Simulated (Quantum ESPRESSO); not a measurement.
# Carriers in GeCl2 (invented, fluorite type), part 4 of 6

Wanted: the gap, valleys, effective masses and constant-relaxation-time transport of GeCl2 (invented, fluorite type).

Quantum ESPRESSO 7.5; DFT LDA, scalar-relativistic, plane waves, PseudoDojo norm-conserving pseudopotentials.

So far, gap on the ground-state mesh (eV): step 2 (a first look on a coarse mesh) 1.72; step 3 (relaxing the structure) 2.26. The relaxed cell has a = 6.395 Å (conventional setting).

## 5. Bands over the whole zone

Transport needs the bands over the whole zone. They are solved at fixed density on 16×16×16 points, with empty bands.

Input file nscf.in:

```
&control
  verbosity = 'high'
   calculation = 'nscf'
   prefix = 'x'
   outdir = './tmp'
   pseudo_dir = './pseudo'
/
&system
  nbnd = 23
   ibrav = 0
   nat = 3
   ntyp = 2
   ecutwfc = 78.0
   occupations = 'fixed'
/
&electrons
  diago_full_acc = .true.
  diago_thr_init = 1.0d-9
   conv_thr = 1.0d-12
   mixing_beta = 0.7
   electron_maxstep = 100
/
ATOMIC_SPECIES
 Ge     72.6300  Ge.upf
 Cl     35.4500  Cl.upf
CELL_PARAMETERS angstrom
     0.000000000    3.197587237    3.197587237
     3.197587237    0.000000000    3.197587237
     3.197587237    3.197587237    0.000000000
ATOMIC_POSITIONS crystal
 Ge     0.000000000   0.000000000   0.000000000
 Cl     0.250000000   0.250000000   0.250000000
 Cl     0.750000000   0.750000000   0.750000000
K_POINTS automatic
 16 16 16 0 0 0
```

Command:

```bash
$ OMP_NUM_THREADS=1 mpirun -n 4 pw.x -nk 4 -in nscf.in > nscf.out
```

The log of the run:

```text
[banner, memory and clock lines left out]
Program PWSCF v.7.5

     Atomic positions and unit cell read from directory:
     ./tmp/x.save/

     Message from routine setup:
     using ibrav=0 with symmetry is DISCOURAGED, use correct ibrav instead

     G-vector sticks info

     bravais-lattice index     =            0
     lattice parameter (alat)  =       8.5455  a.u.
     unit-cell volume          =     441.2592 (a.u.)^3
     number of atoms/cell      =            3
     number of atomic types    =            2
     number of electrons       =        28.00
     number of Kohn-Sham states=           23
     kinetic-energy cutoff     =      78.0000  Ry
     charge density cutoff     =     312.0000  Ry
     Exchange-correlation= SLA  PW   NOGX NOGC
                           (   1   4   0   0   0   0   0)

     celldm(1)=   8.545476  celldm(2)=   0.000000  celldm(3)=   0.000000
     celldm(4)=   0.000000  celldm(5)=   0.000000  celldm(6)=   0.000000

     crystal axes: (cart. coord. in units of alat)
               a(1) = (   0.000000   0.707107   0.707107 )
               a(2) = (   0.707107   0.000000   0.707107 )
               a(3) = (   0.707107   0.707107   0.000000 )

     reciprocal axes: (cart. coord. in units 2 pi/alat)
               b(1) = ( -0.707107  0.707107  0.707107 )
               b(2) = (  0.707107 -0.707107  0.707107 )
               b(3) = (  0.707107  0.707107 -0.707107 )

     PseudoPot. # 1 for Ge read from file:
     ./pseudo/Ge.upf
     Pseudo is Norm-conserving + core correction, Zval = 14.0
     Using radial grid of 1524 points,  6 beta functions with:
                l(1) =   0
                l(2) =   0
                l(3) =   1
                l(4) =   1
                l(5) =   2
                l(6) =   2

     PseudoPot. # 2 for Cl read from file:
     ./pseudo/Cl.upf
     Pseudo is Norm-conserving + core correction, Zval =  7.0
     Using radial grid of 1016 points,  6 beta functions with:
                l(1) =   0
                l(2) =   0
                l(3) =   1
                l(4) =   1
                l(5) =   2
                l(6) =   2

     atomic species   valence    mass     pseudopotential
     Ge               14.00    72.63000     Ge( 1.00)
     Cl                7.00    35.45000     Cl( 1.00)

     48 Sym. Ops., with inversion, found

   Cartesian axes

     site n.     atom                  positions (alat units)
         1        Ge     tau(   1) = (   0.0000000   0.0000000   0.0000000  )
         2        Cl     tau(   2) = (   0.3535534   0.3535534   0.3535534  )
         3        Cl     tau(   3) = (   1.0606602   1.0606602   1.0606602  )

   Crystallographic axes

     site n.     atom                  positions (cryst. coord.)
         1        Ge     tau(   1) = (  0.0000000  0.0000000  0.0000000  )
         2        Cl     tau(   2) = (  0.2500000  0.2500000  0.2500000  )
         3        Cl     tau(   3) = (  0.7500000  0.7500000  0.7500000  )

     number of k points=   145
                       cart. coord. in units 2pi/alat
        k(    1) = (   0.0000000   0.0000000   0.0000000), wk =   0.0004883
        k(    2) = (   0.0441942   0.0441942  -0.0441942), wk =   0.0039062
        k(    3) = (   0.0883883   0.0883883  -0.0883883), wk =   0.0039062
        k(    4) = (   0.1325825   0.1325825  -0.1325825), wk =   0.0039062
        k(    5) = (   0.1767767   0.1767767  -0.1767767), wk =   0.0039062
        k(    6) = (   0.2209709   0.2209709  -0.2209709), wk =   0.0039062
        [...]

                       cryst. coord.
        k(    1) = (   0.0000000   0.0000000   0.0000000), wk =   0.0004883
        k(    2) = (   0.0000000   0.0000000   0.0625000), wk =   0.0039062
        k(    3) = (   0.0000000   0.0000000   0.1250000), wk =   0.0039062
        k(    4) = (  -0.0000000  -0.0000000   0.1875000), wk =   0.0039062
        k(    5) = (   0.0000000   0.0000000   0.2500000), wk =   0.0039062
        k(    6) = (   0.0000000   0.0000000   0.3125000), wk =   0.0039062
        [...]

     Dense  grid:    40857 G-vectors     FFT dimensions: (  50,  50,  50)

     Dynamical RAM for                 wfc:       1.80 MB

     Dynamical RAM for     wfc (w. buffer):       1.80 MB

     Dynamical RAM for           str. fact:       1.25 MB

     Dynamical RAM for           local pot:       0.00 MB

     Dynamical RAM for          nlocal pot:       4.23 MB

     Dynamical RAM for                qrad:       2.84 MB

     Dynamical RAM for          rho,v,vnew:       4.73 MB

     Dynamical RAM for           G-vectors:       2.65 MB

     Dynamical RAM for          h,s,v(r/c):       0.10 MB

     Dynamical RAM for          <psi|beta>:       0.02 MB

     Dynamical RAM for                 psi:       3.60 MB

     Dynamical RAM for                hpsi:       3.60 MB

     Dynamical RAM for      wfcinit/wfcrot:       3.62 MB

     The potential is recalculated from file :
     ./tmp/x.save/charge-density

     Starting wfcs are   17 randomized atomic wfcs +    6 random wfcs

     Band Structure Calculation
     Davidson diagonalization with overlap

     Computing kpt #:     1  of    37 on this pool

     Computing kpt #:     2  of    37 on this pool

     Computing kpt #:     3  of    37 on this pool

     Computing kpt #:     4  of    37 on this pool

     Computing kpt #:     5  of    37 on this pool

     Computing kpt #:     6  of    37 on this pool

     Computing kpt #:     7  of    37 on this pool

     Computing kpt #:     8  of    37 on this pool

     Computing kpt #:     9  of    37 on this pool

     Computing kpt #:    10  of    37 on this pool

     Computing kpt #:    11  of    37 on this pool

     Computing kpt #:    12  of    37 on this pool

     Computing kpt #:    13  of    37 on this pool

     Computing kpt #:    14  of    37 on this pool

     Computing kpt #:    15  of    37 on this pool

     Computing kpt #:    16  of    37 on this pool

[...]
Computing kpt #:    30  of    37 on this pool

     Computing kpt #:    31  of    37 on this pool

     Computing kpt #:    32  of    37 on this pool

     Computing kpt #:    33  of    37 on this pool

     Computing kpt #:    34  of    37 on this pool

     Computing kpt #:    35  of    37 on this pool

     Computing kpt #:    36  of    37 on this pool

     Computing kpt #:    37  of    37 on this pool

     ethr =  1.00E-09,  avg # of iterations = 43.0

     End of band structure calculation

          k = 0.0000 0.0000 0.0000 (  5065 PWs)   bands (ev):

   -19.0193 -19.0193 -19.0192 -19.0192 -19.0192 -10.1322  -8.0172   0.1398
     1.9802   1.9802   1.9802   3.3888   3.3888   3.3888   7.6384   7.6384
     7.6384  12.8214  12.8214  13.0942  18.9624  18.9624  18.9624

          k = 0.0442 0.0442-0.0442 (  5065 PWs)   bands (ev):

   -19.0193 -19.0193 -19.0192 -19.0191 -19.0191 -10.1108  -8.0339   0.0273
     1.9308   1.9742   1.9742   3.3649   3.3649   3.5607   7.6640   7.6875
     7.6875  12.8937  12.8937  13.2231  18.5468  18.8737  18.8737

          k = 0.0884 0.0884-0.0884 (  5083 PWs)   bands (ev):

   -19.0194 -19.0193 -19.0193 -19.0189 -19.0189 -10.0474  -8.0842  -0.2700
     1.8667   1.9585   1.9585   3.2961   3.2961   3.9368   7.7687   7.8320
     7.8320  13.1017  13.1017  13.5701  17.7968  18.6044  18.6044

          k = 0.1326 0.1326-0.1326 (  5107 PWs)   bands (ev):

   -19.0197 -19.0194 -19.0194 -19.0187 -19.0187  -9.9441  -8.1678  -0.6603
     1.8506   1.9393   1.9393   3.1909   3.1909   4.3262   8.0119   8.0623
     8.0623  13.4188  13.4188  13.9978  17.1666  18.1789  18.1789

     [... levels at further points cut ...]
          k =-0.7071 0.3536 0.0000 (  5124 PWs)   bands (ev):

   -19.0198 -19.0198 -19.0195 -19.0189 -19.0169  -8.8988  -8.8988  -2.8410
     0.2642   2.1074   2.1074   4.2224   4.5150   4.6075   9.5006   9.5686
     9.5686  12.8954  15.4003  15.4003  15.9490  17.2060  17.2060

     highest occupied, lowest unoccupied level (ev):     5.1106    7.3532

     XML data file, pseudopotentials, collected wavefunctions
```

Elapsed: 64 s, on 4 MPI ranks of Arm Neoverse V1, shared host; peak memory 0.08 GiB.

Numbers from this step:

```yaml
gap_on_the_band_mesh: 2.243 eV
```

## 6. Bands along a path

Eigenvalues along a path through the zone show the dispersion between the points of the mesh.

A path through the symmetry points, for the eye.

bands.in, as its differences from nscf.in of step 5:

```diff
@@ -2,3 +2,3 @@
   verbosity = 'high'
-   calculation = 'nscf'
+   calculation = 'bands'
    prefix = 'x'
@@ -33,3 +33,12 @@
  Cl     0.750000000   0.750000000   0.750000000
-K_POINTS automatic
- 16 16 16 0 0 0
+K_POINTS crystal
+ 50
+   0.000000000  0.000000000  0.000000000 1
+   0.062500000  0.000000000  0.062500000 1
+   0.125000000  0.000000000  0.125000000 1
+   0.187500000  0.000000000  0.187500000 1
+   0.250000000  0.000000000  0.250000000 1
+   0.312500000  0.000000000  0.312500000 1
+   0.375000000  0.000000000  0.375000000 1
+   0.437500000  0.000000000  0.437500000 1
+      [... 42 more points cut here ...]
```

Command:

```bash
$ OMP_NUM_THREADS=1 mpirun -n 4 pw.x -nk 4 -in bands.in > bands.out
```

The log of the run:

```text
[banner, memory and clock lines left out]
Program PWSCF v.7.5

     Atomic positions and unit cell read from directory:
     ./tmp/x.save/

     Message from routine setup:
     using ibrav=0 with symmetry is DISCOURAGED, use correct ibrav instead

     G-vector sticks info

     bravais-lattice index     =            0
     lattice parameter (alat)  =       8.5455  a.u.
     unit-cell volume          =     441.2592 (a.u.)^3
     number of atoms/cell      =            3
     number of atomic types    =            2
     number of electrons       =        28.00
     number of Kohn-Sham states=           23
     kinetic-energy cutoff     =      78.0000  Ry
     charge density cutoff     =     312.0000  Ry
     Exchange-correlation= SLA  PW   NOGX NOGC
                           (   1   4   0   0   0   0   0)

     celldm(1)=   8.545476  celldm(2)=   0.000000  celldm(3)=   0.000000
     celldm(4)=   0.000000  celldm(5)=   0.000000  celldm(6)=   0.000000

     crystal axes: (cart. coord. in units of alat)
               a(1) = (   0.000000   0.707107   0.707107 )
               a(2) = (   0.707107   0.000000   0.707107 )
               a(3) = (   0.707107   0.707107   0.000000 )

     reciprocal axes: (cart. coord. in units 2 pi/alat)
               b(1) = ( -0.707107  0.707107  0.707107 )
               b(2) = (  0.707107 -0.707107  0.707107 )
               b(3) = (  0.707107  0.707107 -0.707107 )

     PseudoPot. # 1 for Ge read from file:
     ./pseudo/Ge.upf
     Pseudo is Norm-conserving + core correction, Zval = 14.0
     Using radial grid of 1524 points,  6 beta functions with:
                l(1) =   0
                l(2) =   0
                l(3) =   1
                l(4) =   1
                l(5) =   2
                l(6) =   2

     PseudoPot. # 2 for Cl read from file:
     ./pseudo/Cl.upf
     Pseudo is Norm-conserving + core correction, Zval =  7.0
     Using radial grid of 1016 points,  6 beta functions with:
                l(1) =   0
                l(2) =   0
                l(3) =   1
                l(4) =   1
                l(5) =   2
                l(6) =   2

     atomic species   valence    mass     pseudopotential
     Ge               14.00    72.63000     Ge( 1.00)
     Cl                7.00    35.45000     Cl( 1.00)

     48 Sym. Ops., with inversion, found

   Cartesian axes

     site n.     atom                  positions (alat units)
         1        Ge     tau(   1) = (   0.0000000   0.0000000   0.0000000  )
         2        Cl     tau(   2) = (   0.3535534   0.3535534   0.3535534  )
         3        Cl     tau(   3) = (   1.0606602   1.0606602   1.0606602  )

   Crystallographic axes

     site n.     atom                  positions (cryst. coord.)
         1        Ge     tau(   1) = (  0.0000000  0.0000000  0.0000000  )
         2        Cl     tau(   2) = (  0.2500000  0.2500000  0.2500000  )
         3        Cl     tau(   3) = (  0.7500000  0.7500000  0.7500000  )

     number of k points=    50
                       cart. coord. in units 2pi/alat
        k(    1) = (   0.0000000   0.0000000   0.0000000), wk =   0.0400000
        k(    2) = (   0.0000000   0.0883883   0.0000000), wk =   0.0400000
        k(    3) = (   0.0000000   0.1767767   0.0000000), wk =   0.0400000
        k(    4) = (  -0.0000000   0.2651650   0.0000000), wk =   0.0400000
        k(    5) = (   0.0000000   0.3535534   0.0000000), wk =   0.0400000
        k(    6) = (   0.0000000   0.4419417  -0.0000000), wk =   0.0400000
        [...]

                       cryst. coord.
        k(    1) = (   0.0000000   0.0000000   0.0000000), wk =   0.0400000
        k(    2) = (   0.0625000   0.0000000   0.0625000), wk =   0.0400000
        k(    3) = (   0.1250000   0.0000000   0.1250000), wk =   0.0400000
        k(    4) = (   0.1875000   0.0000000   0.1875000), wk =   0.0400000
        k(    5) = (   0.2500000   0.0000000   0.2500000), wk =   0.0400000
        k(    6) = (   0.3125000   0.0000000   0.3125000), wk =   0.0400000
        [...]

     Dense  grid:    40857 G-vectors     FFT dimensions: (  50,  50,  50)

     Dynamical RAM for                 wfc:       1.80 MB

     Dynamical RAM for     wfc (w. buffer):       1.80 MB

     Dynamical RAM for           str. fact:       1.25 MB

     Dynamical RAM for           local pot:       0.00 MB

     Dynamical RAM for          nlocal pot:       4.23 MB

     Dynamical RAM for                qrad:       2.84 MB

     Dynamical RAM for          rho,v,vnew:       4.73 MB

     Dynamical RAM for           G-vectors:       2.65 MB

     Dynamical RAM for          h,s,v(r/c):       0.10 MB

     Dynamical RAM for          <psi|beta>:       0.02 MB

     Dynamical RAM for                 psi:       3.60 MB

     Dynamical RAM for                hpsi:       3.60 MB

     Dynamical RAM for      wfcinit/wfcrot:       3.62 MB

     The potential is recalculated from file :
     ./tmp/x.save/charge-density

     Starting wfcs are   17 randomized atomic wfcs +    6 random wfcs

     Band Structure Calculation
     Davidson diagonalization with overlap

     Computing kpt #:     1  of    13 on this pool

     Computing kpt #:     2  of    13 on this pool

     Computing kpt #:     3  of    13 on this pool

     Computing kpt #:     4  of    13 on this pool

     Computing kpt #:     5  of    13 on this pool

     Computing kpt #:     6  of    13 on this pool

     Computing kpt #:     7  of    13 on this pool

     Computing kpt #:     8  of    13 on this pool

     Computing kpt #:     9  of    13 on this pool

     Computing kpt #:    10  of    13 on this pool

     Computing kpt #:    11  of    13 on this pool

     Computing kpt #:    12  of    13 on this pool

     Computing kpt #:    13  of    13 on this pool

     ethr =  1.00E-09,  avg # of iterations = 41.3

     End of band structure calculation

          k = 0.0000 0.0000 0.0000 (  5065 PWs)   bands (ev):

   -19.0193 -19.0193 -19.0192 -19.0192 -19.0192 -10.1322  -8.0172   0.1398
     1.9802   1.9802   1.9802   3.3888   3.3888   3.3888   7.6384   7.6384
     7.6384  12.8214  12.8214  13.0942  18.9624  18.9624  18.9624

          k = 0.0000 0.0884 0.0000 (  5081 PWs)   bands (ev):

   -19.0193 -19.0193 -19.0193 -19.0191 -19.0191 -10.1038  -8.0391  -0.0094
     1.8914   1.8914   2.0677   3.4452   3.4484   3.4484   7.5762   7.7516
     7.7516  12.8692  12.9606  13.2673  18.6524  18.6524  18.7870

          k = 0.0000 0.1768 0.0000 (  5089 PWs)   bands (ev):

   -19.0197 -19.0194 -19.0192 -19.0188 -19.0188 -10.0208  -8.1005  -0.4029
     1.6729   1.6729   2.3217   3.5674   3.5913   3.5913   7.4456   8.0715
     8.0715  13.0114  13.3102  13.7309  18.0315  18.0315  18.4372

          k =-0.0000 0.2652 0.0000 (  5105 PWs)   bands (ev):

   -19.0202 -19.0195 -19.0191 -19.0184 -19.0184  -9.8904  -8.1894  -0.9341
     1.4036   1.4036   2.7174   3.6724   3.7656   3.7656   7.3532   8.5450
     8.5450  13.2443  13.6692  14.3551  17.3935  17.3935  18.3136

     [... levels at further points cut ...]
          k = 0.0000 0.7071 0.0000 (  5104 PWs)   bands (ev):

   -19.0227 -19.0199 -19.0185 -19.0169 -19.0169  -9.2144  -8.5340  -2.8947
     0.5888   0.5888   3.5833   4.3690   4.3690   4.7686   7.9524  10.4666
    10.4666  12.2981  14.8492  15.0169  17.3719  17.3719  17.6818

     XML data file, pseudopotentials, collected wavefunctions
```

Wall time 23 s (4 MPI ranks); peak memory 0.08 GiB.

The electronic bands at the labelled points (eV, zero at the Fermi or highest occupied level of the dense run; v1 is the highest filled band, c1 the lowest empty one):

| point | v4 | v3 | v2 | v1 | c1 | c2 | c3 | c4 |
| --- | --- | --- | --- | --- | --- | --- | --- | --- |
| Γ | -3.13 | -1.72 | -1.72 | -1.72 | 2.53 | 2.53 | 2.53 | 7.71 |
| halfway | -1.90 | -1.40 | -1.17 | -1.17 | 2.26 | 3.99 | 3.99 | 8.45 |
| X | -1.53 | -0.74 | -0.74 | -0.34 | 2.84 | 5.36 | 5.36 | 7.19 |
| halfway | -1.34 | -1.07 | -0.87 | -0.37 | 3.23 | 5.09 | 5.22 | 7.34 |
| U | -1.74 | -1.20 | -0.94 | -0.47 | 3.99 | 4.70 | 4.85 | 7.29 |
| jump to K | -1.74 | -1.20 | -0.94 | -0.47 | 3.99 | 4.70 | 4.85 | 7.29 |
| halfway | -2.81 | -2.54 | -1.09 | -0.60 | 3.25 | 3.40 | 4.08 | 8.17 |
| Γ | -3.13 | -1.72 | -1.72 | -1.72 | 2.53 | 2.53 | 2.53 | 7.71 |
| halfway | -3.19 | -2.05 | -2.05 | -0.48 | 3.25 | 3.25 | 3.31 | 8.69 |
| L | -3.16 | -2.41 | -2.41 | 0.00 | 4.21 | 4.21 | 5.00 | 8.35 |
| halfway | -3.09 | -1.43 | -1.17 | -0.42 | 4.34 | 4.35 | 4.78 | 7.37 |
| W | -3.00 | -0.89 | -0.60 | -0.50 | 4.39 | 4.46 | 4.46 | 7.79 |
| halfway | -1.58 | -1.21 | -0.69 | -0.40 | 3.49 | 4.84 | 5.12 | 7.52 |
| X | -1.53 | -0.74 | -0.74 | -0.34 | 2.84 | 5.36 | 5.36 | 7.19 |

The path shows an indirect gap of 2.24 eV (valence top at L, conduction bottom between Γ and X). The least direct gap is 3.18 eV.

(Part 4 of 6 ends here.)

[Launcher and loader lines and one remark on files are left out of these logs.]

[Logs are printed without paths, hosts, clocks, repeated set-up lines and the standing remarks that a program may print on its own settings, such as how far it seeks lower states.]

[Hosts, paths, dates, database ids (printed as entryN), source tags and the programs' standing remarks are cut or masked in the printed files.]
